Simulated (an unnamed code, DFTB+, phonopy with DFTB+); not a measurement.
# CsNa (Pm-3m): a ladder of cost for phonons

What does a cheap method lose on the vibrations of CsNa (Pm-3m)?

Calculated with the unnamed code; DFT PBE, scalar-relativistic, plane waves, PAW (first level).

The structure was built from a prototype and need not be the compound's stable phase.

### Step 1. The starting structure

The structure is cubic, space group Pm-3m (No. 221). The conventional cell has a = 4.494 Å, b = 4.494 Å, c = 4.494 Å, α = 90.00°, β = 90.00°, γ = 90.00°. Nearest to Cs lie 8 Na at 3.89 Å. Na has 8 Cs at 3.89 Å nearest. Farther neighbours are not listed.

### Step 2. A probe with smearing

A cheap run with smearing and empty bands tells whether the crystal has a gap, which sets the smearing width and the k meshes later on.

File input.yaml:

```yaml
crystal:
  lattice:
    - [4.49449, 0.0, 0.0]
    - [0.0, 4.49449, 0.0]
    - [0.0, 0.0, 4.49449]
  atoms:
    - { symbol: Cs, position: [0.0, 0.0, 0.0] }
    - { symbol: Na, position: [0.5, 0.5, 0.5] }
kpoints:
  mp_grid: { grid: [4, 4, 4] }
hamiltonian:
  xc: pbe
scf:
  occupations: { method: gaussian, width: 0.1 }
output:
  forces: true
  stress: true
  eigenvalues: true
```

Run with:

```console
dft run input.yaml --threads 2 --pin off --max-ram 5120MiB --backend cpu --events-out ev --progress --plain --runs-dir out
```

Numbers of over 12 decimals in the logs are rounded to 6 here.

Output:

```text
Engine: dft, x86_64-unknown-linux-gnu
Pseudopotentials: kind: paw
Pseudopotential: Cs, paw, valence charge 9, recommended cutoff 420 eV (normal), Cs.paw
Pseudopotential: Na, paw, valence charge 9, recommended cutoff 420 eV (normal), Na.paw
Functional definition: PBE
  parameter kappa = 0.804
  parameter beta = 0.066725
  exchange = pbe_x(kappa = kappa, mu = beta*pi^2/3)
  correlation = pbe_c(beta = beta)
Crystal: 2 atoms, lattice volume = 90.791 Å³
Basis set: ecut = 420 eV, 1791 PW (Γ), exchange–correlation on 64×64×64 points (8 copies of the dense FFT grid, shifted against one another)
Bands: 13, of which v1, the nominal top of the filled ones, is band 9 counted from 1 (8 counted from 0)
Symmetry: 48 space group operations
Space group: Pm-3m (ITA 221), of the structure as read, at distance tolerance 4.5e-5 Å
k-points: 10 of 64
Non-local potential: Cs, projectors of the file, l = 0: 3, l = 1: 2, l = 2: 2, l = 3: 2
[...]
E_aug_tail   = -0.000038  (compensation charges beyond the density's cutoff)
  E_ewald      = -944.422480
  E_smearing   = -0.004684  (= −TS)
  E_closure    = -0.000000  (closes the sum)
  Σ components = -7156.745341   (vs F -7156.745341, Δ=0.00e0)
--- Forces (eV/Å), atoms counted from 1 ---
  atom   1  Cs    -0.00000000     0.00000000    -0.00000000
  atom   2  Na     0.00000000     0.00000000     0.00000000
  max |Σ_I F_I| component: 9.60e-30 eV/Å
--- Stress (GPa, compression-positive) ---
        2.982939       0.000000      -0.000000
        0.000000       2.982939       0.000000
        0.000000       0.000000       2.982939
  P = ⅓ Tr σ = 2.9829 GPa (29.829 kbar)
--- Band table (eV; the first three rows and the last of 10) ---
  k-point 0: bands = [... 5 lower, -5.2732, -5.2732, -5.2732, 2.1104, 5.9148, 5.9148, 9.6973, 9.6973]
  k-point 1: bands = [... 5 lower, -5.5296, -5.2502, -5.2502, 2.7814, 5.8280, 6.2440, 8.2521, 8.2521]
  k-point 2: bands = [... 5 lower, -5.7627, -5.2269, -5.2269, 4.0980, 4.5612, 6.7460, 7.6201, 7.6201]
  k-point 9: bands = [... 5 lower, -5.6023, -5.6023, -5.6023, 5.0112, 5.0112, 5.0112, 7.1820, 9.5730]
[key lines of the parts left out:]
SCF converged after 7 iterations
Free energy (F): -7156.745341 eV
Fermi energy:    4.555229 eV
```

Elapsed: 4.7 s, on 2 threads of Intel Xeon Platinum 8259CL at 2.50GHz (Skylake/Cascade Lake), shared host; peak memory 0.37 GiB; 5.1 s of CPU time.

Worked out from the results:

* pressure: 2.983 GPa
* volume per atom: 45.40 Å³
* gap on the k-mesh: 0 eV

No gap opens on this mesh, so smearing is kept; the start stands at 3.0 GPa.

### Step 3. Relaxing the cell and atoms

Harmonic phonons need atoms free of forces, and the cell at zero pressure is wanted, so the reference level first brings cell and atoms to rest.

input.yaml, the sections that differ from step 2:

```yaml
kpoints:
  mp_grid: { grid: [8, 8, 8] }
relax:
  adjacent_minimum: "off"
  f_tol: 0.005
  max_steps: 80
  cell: { stress_tol: 0.05 }
# crystal, hamiltonian, scf, output: as in step 2
```

Output:

```text
[...]
Crystal: 2 atoms, lattice volume = 90.791 Å³
Basis set: ecut = 420 eV, 1791 PW (Γ), exchange–correlation on 64×64×64 points (8 copies of the dense FFT grid, shifted against one another)
Bands: 13, of which v1, the nominal top of the filled ones, is band 9 counted from 1 (8 counted from 0)
Symmetry: 48 space group operations
[...]
k-points: 35 of 512
[...]
SCF iter   1: F=—  HF=-7156.787627 eV  |F-HF|=—  |Δ(HF+E_count)|=         —  Δρ=2.07e-3  dr2=1.18e-2  ethr=1.77e-3  ⟨swp⟩=6.1  Hψ=2796  notcnv=0
[...]
SCF iter   7: F=-7156.784925 eV  HF=-7156.784925 eV  |F-HF|=9.99e-9  |Δ(HF+E_count)|=   1.66e-7  Δρ=3.29e-6  dr2=1.25e-8  ethr=5.56e-10  ⟨swp⟩=6.0  Hψ=2158  notcnv=0
SCF 1 converged in 7 iterations: F = -7156.784925 eV  dr2 = 1.25e-8
[...]
relax step   1: F+E_penalty+E_count = -7156.78492539 eV  Δ(F+E_penalty+E_count) = +0.000e0 eV  max|allowed force component| = 2.754e-28 eV/Å  Δτ_max = 0.0000 Å  P = +3.189 GPa  Ω = 90.791 Å³  (7 SCF iters, dr2 threshold 1.00e-7 eV, accepted)
[...]
relax step   2: F+E_penalty+E_count = -7156.92330117 eV  Δ(F+E_penalty+E_count) = -1.384e-1 eV  max|allowed force component| = 8.858e-30 eV/Å  Δτ_max = 0.0000 Å  P = +2.204 GPa  Ω = 99.082 Å³  energy of the carried Pulay correction = -5.861e-5 eV  (5 SCF iters, dr2 threshold 2.00e-7 eV, accepted)
[...]
relax step   4: F+E_penalty+E_count = -7157.12159387 eV  Δ(F+E_penalty+E_count) = -5.513e-2 eV  max|allowed force component| = 3.354e-29 eV/Å  Δτ_max = 0.0000 Å  P = +0.140 GPa  Ω = 129.964 Å³  energy of the carried Pulay correction = -2.385e-4 eV  (6 SCF iters, dr2 threshold 2.00e-7 eV, accepted)
[...]
relax step   6: F+E_penalty+E_count = -7157.13731226 eV  Δ(F+E_penalty+E_count) = -1.440e-2 eV  max|allowed force component| = 9.409e-30 eV/Å  Δτ_max = 0.0000 Å  P = +0.211 GPa  Ω = 133.009 Å³  stress off target by 2.11e-1 GPa  SCF on the basis re-selected at this cell (its energy is not comparable with the rows above)  (9 SCF iters)
[...]
relax step   8: F+E_penalty+E_count = -7157.14215777 eV  Δ(F+E_penalty+E_count) = -6.506e-4 eV  max|allowed force component| = 2.531e-29 eV/Å  Δτ_max = 0.0000 Å  P = +0.014 GPa  Ω = 140.231 Å³  energy of the carried Pulay correction = -5.728e-5 eV  (6 SCF iters, dr2 threshold 1.43e-8 eV, accepted)
[...]
relax step   9: F+E_penalty+E_count = -7157.14217582 eV  Δ(F+E_penalty+E_count) = -1.806e-5 eV  max|allowed force component| = 1.670e-29 eV/Å  Δτ_max = 0.0000 Å  P = +0.013 GPa  Ω = 140.231 Å³  stress off target by 1.29e-2 GPa  SCF on the basis re-selected at this cell (its energy is not comparable with the rows above)  (8 SCF iters)
[...]
SCF converged after 8 iterations
Free energy (F): -7157.142176 eV
[...]
Internal energy: -7157.137392 eV  (E = F + TS)
E sigma→0 (E₀):  -7157.139784 eV
Entropy (-TS):   -0.004784 eV (-2.392 meV/atom)
Fermi energy:    2.227564 eV
[...]
--- Stress (GPa, compression-positive) ---
        0.012864       0.000000      -0.000000
        0.000000       0.012864      -0.000000
       -0.000000      -0.000000       0.012864
  P = ⅓ Tr σ = 0.0129 GPa (0.129 kbar)
--- Band table (eV; the first three rows and the last of 35) ---
  k-point 0: bands = [... 5 lower, -7.9617, -7.9617, -7.9617, 0.1449, 3.7688, 3.7688, 5.8840, 5.8840]
  k-point 1: bands = [... 5 lower, -7.9807, -7.9601, -7.9601, 0.2575, 3.6622, 3.8326, 5.5990, 5.5990]
  k-point 2: bands = [... 5 lower, -8.0258, -7.9561, -7.9561, 0.5817, 3.1928, 4.0108, 5.2046, 5.2046]
  k-point 34: bands = [... 5 lower, -8.0534, -8.0534, -8.0534, 2.9244, 2.9244, 2.9244, 3.8037, 5.4858]
--- Relaxed structure (7 steps of the walk, 7 accepted, 2 SCFs on fresh bases) ---
  F+E_penalty+E_count = -7157.14217582 eV   max|allowed force component| = 1.670e-29 eV/Å   (the final SCF, on the basis selected at the relaxed cell)
  cell:  # Å, volume = 140.2313 Å³
    - [5.195352, 0, 0]
    - [0, 5.195352, 0]
    - [0, 0, 5.195352]
  atoms:
    - { symbol: Cs, position: [0, 0, 0] }
    - { symbol: Na, position: [0.500000, 0.500000, 0.500000] }
```

Run time: 14 s. Hardware: 2 threads; peak memory 0.49 GiB; 28 s of CPU time.

Relaxation path:

```
step  energy less that of the first step (eV)  largest force component (eV/Å)  pressure (GPa)  volume (Å³)
   1                                   0.0000                          0.0000            3.19        90.79
   2                                  -0.1384                          0.0000            2.20        99.08
   3                                  -0.2815                          0.0000            1.00       113.83
   4                                  -0.3367                          0.0000            0.14       129.96
   5                                  -0.3380                          0.0000            0.00       133.01
  6*                                  -0.3524                          0.0000            0.21       133.01
   7                                  -0.3566                          0.0000            0.08       137.80
   8                                  -0.3572                          0.0000            0.01       140.23
  9*                                  -0.3573                          0.0000            0.01       140.23
```

Relaxation steps marked * repeat the geometry before them on a plane-wave basis chosen anew for their cell, so energy and pressure can jump there.

Forces are held to the 48 operations that the run works with; a distortion that breaks them can't arise in this run.

```
     cell as run  before  after   change
           a (Å)   4.494  5.195  +15.6 %
           b (Å)   4.494  5.195  +15.6 %
           c (Å)   4.494  5.195  +15.6 %
volume (Å³/atom)   45.40  70.12  +54.5 %
```

Final coordinates:

```
Cs Na
1.0
     5.19535    0.00000    0.00000
     0.00000    5.19535    0.00000
     0.00000    0.00000    5.19535
Cs Na
1 1
Direct
  0.00000 0.00000 0.00000
  0.50000 0.50000 0.50000
```

Worked out from the results:

| Quantity | Value |
| --- | --- |
| pressure | 0.01286 GPa |
| volume per atom | 70.12 Å³ |

### Step 4. Relaxation

The search is taken up again from its last cell.

input.yaml, the sections that differ from step 3:

```yaml
crystal:
  lattice:
    - [5.1953517559, 0.0, 0.0]
    - [0.0, 5.1953517559, 0.0]
    - [0.0, 0.0, 5.1953517559]
  atoms:
    - { symbol: Cs, position: [0.0, 0.0, 0.0] }
    - { symbol: Na, position: [0.5, 0.5, 0.5] }
output:
  forces: true
  stress: true
  eigenvalues: true
  write_density: true
  write_potential: true
  elf: true
  volumetric_format: npy
# kpoints, hamiltonian, scf, relax: as in step 3
```

Output:

```text
[...]
Crystal: 2 atoms, lattice volume = 140.231 Å³
Basis set: ecut = 420 eV, 2777 PW (Γ), exchange–correlation on 72×72×72 points (8 copies of the dense FFT grid, shifted against one another)
Bands: 13, of which v1, the nominal top of the filled ones, is band 9 counted from 1 (8 counted from 0)
Symmetry: 48 space group operations
[...]
k-points: 35 of 512
[...]
SCF iter   1: F=—  HF=-7157.149573 eV  |F-HF|=—  |Δ(HF+E_count)|=         —  Δρ=1.82e-3  dr2=2.26e-2  ethr=1.77e-3  ⟨swp⟩=6.3  Hψ=2879  notcnv=0
[...]
SCF iter   7: F=-7157.142176 eV  HF=-7157.142176 eV  |F-HF|=4.82e-9  |Δ(HF+E_count)|=   2.51e-7  Δρ=4.50e-6  dr2=3.34e-8  ethr=5.56e-10  ⟨swp⟩=7.5  Hψ=3363  notcnv=0
SCF 1 converged in 7 iterations: F = -7157.142176 eV  dr2 = 3.34e-8
[...]
relax step   1: F+E_penalty+E_count = -7157.14217582 eV  Δ(F+E_penalty+E_count) = +0.000e0 eV  max|allowed force component| = 1.053e-29 eV/Å  Δτ_max = 0.0000 Å  P = +0.013 GPa  Ω = 140.231 Å³  (7 SCF iters, dr2 threshold 1.00e-7 eV, accepted)
[...]
SCF 2 converged in 5 iterations: F = -7157.142176 eV  dr2 = 3.47e-12
relax step   2: F+E_penalty+E_count = -7157.14217582 eV  Δ(F+E_penalty+E_count) = -6.426e-9 eV  max|allowed force component| = 1.790e-29 eV/Å  Δτ_max = 0.0000 Å  P = +0.013 GPa  Ω = 140.231 Å³  stress off target by 1.29e-2 GPa  SCF on the basis re-selected at this cell (its energy is not comparable with the rows above)  (5 SCF iters)
[...]
SCF converged after 5 iterations
Free energy (F): -7157.142176 eV
[...]
Internal energy: -7157.137392 eV  (E = F + TS)
E sigma→0 (E₀):  -7157.139784 eV
Entropy (-TS):   -0.004784 eV (-2.392 meV/atom)
Fermi energy:    2.227563 eV
[...]
--- Stress (GPa, compression-positive) ---
        0.012864      -0.000000       0.000000
       -0.000000       0.012864       0.000000
       -0.000000       0.000000       0.012864
  P = ⅓ Tr σ = 0.0129 GPa (0.129 kbar)
--- Band table (eV; the first three rows and the last of 35) ---
  k-point 0: bands = [... 5 lower, -7.9617, -7.9617, -7.9617, 0.1449, 3.7688, 3.7688, 5.8840, 5.8840]
  k-point 1: bands = [... 5 lower, -7.9807, -7.9601, -7.9601, 0.2575, 3.6622, 3.8326, 5.5990, 5.5990]
  k-point 2: bands = [... 5 lower, -8.0258, -7.9561, -7.9561, 0.5817, 3.1928, 4.0108, 5.2046, 5.2046]
  k-point 34: bands = [... 5 lower, -8.0534, -8.0534, -8.0534, 2.9244, 2.9244, 2.9244, 3.8037, 5.4858]
--- Relaxed structure (1 steps of the walk, 1 accepted, 1 SCFs on fresh bases) ---
[...]
cell:  # Å, volume = 140.2313 Å³
    - [5.1953517559, 0.0, 0.0]
    - [0.0, 5.1953517559, 0.0]
    - [0.0, 0.0, 5.1953517559]
  atoms:
    - { symbol: Cs, position: [0.0, 0.0, 0.0] }
    - { symbol: Na, position: [0.5, 0.5, 0.5] }
```

Run time: 8.4 s. Hardware: 2 threads; peak memory 0.45 GiB.

Little changed from the start: no atom moved by 0.005 Å and no cell edge by 0.1 %.

### Step 5. Tight relaxation

Linear response wants forces and stress near zero, so the relaxation is tightened. Mesh or smearing change with it, which can move the cell a little.

input.yaml, the sections that differ from step 4:

```yaml
scf:
  occupations: { method: methfessel_paxton, width: 0.15 }
output:
  forces: true
  stress: true
  eigenvalues: true
relax:
  adjacent_minimum: "off"
  f_tol: 0.001
  max_steps: 60
  cell: { stress_tol: 0.01 }
# crystal, kpoints, hamiltonian: as in step 4
```

Output:

```text
[...]
Crystal: 2 atoms, lattice volume = 140.231 Å³
Basis set: ecut = 420 eV, 2777 PW (Γ), exchange–correlation on 72×72×72 points (8 copies of the dense FFT grid, shifted against one another)
Bands: 13, of which v1, the nominal top of the filled ones, is band 9 counted from 1 (8 counted from 0)
Symmetry: 48 space group operations
[...]
k-points: 35 of 512
[...]
SCF iter   1: F=—  HF=-7157.147360 eV  |F-HF|=—  |Δ(HF+E_count)|=         —  Δρ=1.83e-3  dr2=2.29e-2  ethr=1.77e-3  ⟨swp⟩=6.4  Hψ=2849  notcnv=0
[...]
SCF iter   7: F=-7157.139845 eV  HF=-7157.139845 eV  |F-HF|=5.16e-9  |Δ(HF+E_count)|=   2.64e-7  S|Δr|=    0.00e0  Δρ=4.49e-6  dr2=3.33e-8  ethr=5.56e-10  ⟨swp⟩=4.0  Hψ=2411  notcnv=0
SCF 1 converged in 7 iterations: F = -7157.139845 eV  dr2 = 3.33e-8
[...]
relax step   1: F+E_penalty+E_count = -7157.13984521 eV  Δ(F+E_penalty+E_count) = +0.000e0 eV  max|allowed force component| = 2.435e-29 eV/Å  Δτ_max = 0.0000 Å  P = +0.010 GPa  Ω = 140.231 Å³  (7 SCF iters, dr2 threshold 1.00e-7 eV, accepted)
[...]
relax step   2: F+E_penalty+E_count = -7157.13984784 eV  Δ(F+E_penalty+E_count) = -2.633e-6 eV  max|allowed force component| = 3.151e-30 eV/Å  Δτ_max = 0.0000 Å  P = +0.009 GPa  Ω = 140.278 Å³  energy of the carried Pulay correction = -1.926e-7 eV  (4 SCF iters, dr2 threshold 2.65e-10 eV, accepted)
[...]
relax step   4: F+E_penalty+E_count = -7157.13985907 eV  Δ(F+E_penalty+E_count) = -1.881e-6 eV  max|allowed force component| = 2.100e-29 eV/Å  Δτ_max = 0.0000 Å  P = -0.000 GPa  Ω = 140.663 Å³  stress off target by 1.23e-4 GPa  SCF on the basis re-selected at this cell (its energy is not comparable with the rows above)  (8 SCF iters)
[...]
SCF converged after 8 iterations
Stability not checked: this state was not tested for a lower state beside it, because cold or Methfessel-Paxton smearing, or corrected tetrahedra, fill the levels in a way that the test cannot read (fill_not_monotonic; see scf.lower_state_search)
Free energy (F): -7157.139859 eV
[...]
Internal energy: -7157.140423 eV  (E = F + TS)
E sigma→0 (E₀):  -7157.140000 eV
Entropy (-TS):   0.000564 eV (0.282 meV/atom)
Fermi energy:    2.212635 eV
Step filling:    the computed levels leave a gap of 0.0000 eV = 0.0 smearing widths at the electron count; against every level under it full and every level over it empty, smearing changes F+E_penalty+E_count by -0.604 meV and its σ→0 estimate by -0.746 meV
[...]
--- Stress (GPa, compression-positive) ---
       -0.000123      -0.000000       0.000000
       -0.000000      -0.000123      -0.000000
        0.000000      -0.000000      -0.000123
  P = ⅓ Tr σ = -0.0001 GPa (-0.001 kbar)
--- Band table (eV; the first three rows and the last of 35) ---
  k-point 0: bands = [... 5 lower, -7.9791, -7.9791, -7.9791, 0.1352, 3.7562, 3.7562, 5.8625, 5.8625]
  k-point 1: bands = [... 5 lower, -7.9979, -7.9774, -7.9774, 0.2475, 3.6489, 3.8199, 5.5793, 5.5793]
  k-point 2: bands = [... 5 lower, -8.0425, -7.9735, -7.9735, 0.5708, 3.1781, 3.9976, 5.1867, 5.1867]
  k-point 34: bands = [... 5 lower, -8.0699, -8.0699, -8.0699, 2.9125, 2.9125, 2.9125, 3.7850, 5.4636]
--- Relaxed structure (3 steps of the walk, 3 accepted, 1 SCFs on fresh bases) ---
[...]
cell:  # Å, volume = 140.6629 Å³
    - [5.200677, 0.0, 0]
    - [0.0, 5.200677, 0]
    - [0, 0, 5.200677]
  atoms:
    - { symbol: Cs, position: [0, 0, 0] }
    - { symbol: Na, position: [0.500000, 0.500000, 0.500000] }
```

Wall time 8.7 s (2 threads); peak memory 0.48 GiB.

Relaxation path:

```
step  energy less that of the first step (eV)  largest force component (eV/Å)  pressure (GPa)  volume (Å³)
   1                                   0.0000                          0.0000            0.01       140.23
   2                                   0.0000                          0.0000            0.01       140.28
   3                                   0.0000                          0.0000            0.00       140.66
  4*                                   0.0000                          0.0000            0.00       140.66
```

Relaxation steps marked * repeat the geometry before them on a plane-wave basis chosen anew for their cell, so energy and pressure can jump there.

Forces are held to the 48 operations that the run works with; a distortion that breaks them can't arise in this run.

```
conventional cell, symmetrised  before  after  change
                         a (Å)   5.195  5.201  +0.1 %
                         b (Å)   5.195  5.201  +0.1 %
                         c (Å)   5.195  5.201  +0.1 %
              volume (Å³/atom)   70.12  70.33  +0.3 %
```

Final coordinates:

```xyz
2
Lattice="5.2007 0.0000 0.0000 0.0000 5.2007 0.0000 0.0000 0.0000 5.2007" Properties=species:S:1:pos:R:3 pbc="T T T"
Cs    0.0000    0.0000    0.0000
Na    2.6003    2.6003    2.6003
```

Numbers from this step:

| Property | Result |
| --- | --- |
| pressure | -1.23e-4 GPa |
| volume per atom | 70.33 Å³ |

The pressure is down to 1.2e-4 GPa, small enough for phonons.

[end of part 1 of 4]

[Host names and launcher messages were left out of these logs when they were recorded.]

[Logs are printed without paths, hosts, clocks, repeated set-up lines and the standing remarks that a program may print on its own settings, such as how far it seeks lower states.]

[Hosts, paths, dates, database ids (printed as entryN), source tags and the programs' standing remarks are cut or masked in the printed files.]
